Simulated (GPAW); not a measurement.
```json
{"subject": "1T-HgBrI monolayer: work function by functional and basis", "lattice_ang": [[4.2751, 0.0, 0.0], [-2.1376, 3.7024, 0.0], [0.0, 0.0, 17.3156]], "atoms": [["I", 0.6667, 0.3333, 0.4043], ["Hg", 0.0, 0.0, 0.5065], ["Br", 0.3333, 0.6667, 0.5957]], "method": "GPAW, PAW setups; slab in vacuum (and 2 further levels or steps)", "program": "GPAW 26.7.0", "settings_of_one_run": "mode pw, cutoff 400 eV, PBE, k mesh (9, 9), fermi-dirac smearing, smearing width 0.05 eV, nbands 160, dipole on, probe 4.8 Å, vac 7 Å", "cost": "10 runs, 9.4 min in all on 1 thread of AMD EPYC 9R14 (Zen 4), shared host (the runs of this entry)", "notes": "The levels nearest the Fermi level on the mesh lie 1.72 eV apart, so the slab is gapped there: the smearing puts the Fermi level inside the gap, and from either face the ionisation energy is the work function plus 0.87 eV. Both are Kohn-Sham levels on the mesh, and semilocal gaps are too small, so the affinity tends to come out too large and the ionisation energy too small. Work functions of a gapped slab move with the place of the Fermi level in the gap; over the runs without a planted fault the highest filled level on the mesh lies 6.60 (revPBE) to 6.99 eV (vdW-DF2) under the upper vacuum level. The relaxation of atoms and cell ran in a fully periodic cell without the dipole layer, so the atoms of this polar layer felt a small spurious field. The layer’s cell and atoms come from the relaxation; spin-orbit coupling and temperature are left out.", "results": {"work_function_upper_and_lower_face_fermi_level_placed_in_the_gap_by_the_smearing": "5.802 and 5.327 eV", "ionisation_energy_from_the_upper_face_highest_filled_level_on_the_mesh": "6.67 eV", "electron_affinity_from_the_upper_face_lowest_empty_kohn_sham_level_on_the_mesh": "4.95 eV", "dipole_along_the_normal": "-0.0416 e Å"}}
```

[Logs are printed without paths, hosts, clocks, repeated set-up lines and the standing remarks that a program may print on its own settings, such as how far it seeks lower states.]

[Hosts, paths, dates, database ids (printed as entryN), source tags and the programs' standing remarks are cut or masked in the printed files.]
